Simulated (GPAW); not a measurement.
# Calculated records

### Geometry or basis: what sets the conductance of a Rh chain with two Na atoms in line

The cell holds 18 atoms: 16 Rh and 2 Na. Its edges and angles: a = 9.000 Å, b = 9.000 Å, c = 43.157 Å, α = 90.0°, β = 90.0°, γ = 90.0°. Regions: left lead, 8 atoms (8 Rh); channel, 2 atoms (2 Na); right lead, 8 atoms (8 Rh). Vacuum lies along a and b. The structure is stacked along c, and the current runs across the ab planes.

* method: GPAW LCAO, PAW setups; Landauer transmission from Green's functions with principal layers (ASE), zero bias (and 2 further levels or steps)
* program: GPAW 26.7.0
* settings of one run: DZP basis, PBE, grid spacing 0.2 Å, smearing width 0.1 eV, energies (-2, 2, 0.025) eV, broadening 0.0001 eV, 1×1×2 SCF mesh, 10 k-points along the leads, period 11.5 Å, temperature 300 K, bias (0.1, 0.2, 0.5, 1, 1.5, 2) V
* cost: 7 runs, 43 min in all on 1 thread of Arm Neoverse V1, shared host (the runs of this entry)
* notes: The leads kept an estimated spacing and the cell its length, so the junction may be under some tension or compression. The geometry comes from the orbital basis, which tends to overbind, and kept the symmetry of the start, so a structure of lower symmetry may lie lower. The run had no spin polarisation, so a magnetic state, which chains and small molecules with open shells often have, wasn’t tested. The currents use the zero-bias T(E) throughout, which holds only while the bias is small against the distance to the nearest feature.
* conductance: 0.962 G₀
* transmission at the Fermi level, mean of the spins: 0.965

In the dzp basis the junction conducts 0.962 G₀ at 300 K, with T = 0.965 a spin at the Fermi level; the sz basis reaches that conductance within 10 %. Relaxation moved atoms by up to 0.054 Å and took the conductance from 0.925 to 0.962 G₀, as a ratio a larger change than the step from dzp to the minimal basis.

[Hosts, paths, dates, database ids (printed as entryN), source tags and the programs' standing remarks are cut or masked in the printed files.]
